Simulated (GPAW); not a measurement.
# Calculated records

```
! title: How the form of the self-energy moves the gap of BiSb (puckered monolayer)
! method: DFT, LDA, plane waves, PAW (and 3 further levels or steps)
! program: GPAW 26.7.0
! settings of one run: cutoff 450 eV, GPAW PAW setups 1.2.1 data release, 4×4×1 k-mesh, nbands 309
! cost: 4 runs, 5.9 min in all on 8 MPI ranks of Arm Neoverse V2, shared host (the runs of this entry)
! notes: The structure was relaxed with LDA. Limits: no spin-orbit coupling. Bands and cutoff are finite, so the gap is not at the basis limit. The miss can reach some tenths of an eV and take either sign; the mesh is an error of its own. With atoms this heavy and so narrow a gap, spin-orbit coupling can invert the bands. These scalar-relativistic gaps are then model values, not to be set against experiment, and a spin-orbit change taken from DFT can’t simply be added.
! one-shot HSE06: 0.713 eV
! G0W0, extrapolated in the cutoff: 0.923 eV
! one-shot PBE0: 1.390 eV
! known limits: not at the basis limit; model gap, bands may invert with spin-orbit coupling; no spin-orbit coupling
CELL_PARAMETERS angstrom
4.70982 0.00000 0.00000
0.00000 4.39724 0.00000
0.00000 0.00000 13.70000
ATOMIC_POSITIONS crystal
Sb 0.03606 0.00000 0.60078
Bi 0.45803 0.50000 0.60740
Bi 0.54197 0.50000 0.39260
Sb 0.96394 0.00000 0.39922
```

[Paths, hosts, dates, memory and timing lines, banners, echoed tables and standing remarks are left out of the program output.]

[Logs are printed without paths, hosts, clocks, repeated set-up lines and the standing remarks that a program may print on its own settings, such as how far it seeks lower states.]

[Runs of the session that timed out or met a known fault of the program may be left out.]

[Hosts, paths, dates, database ids (printed as entryN), source tags and the programs' standing remarks are cut or masked in the printed files.]
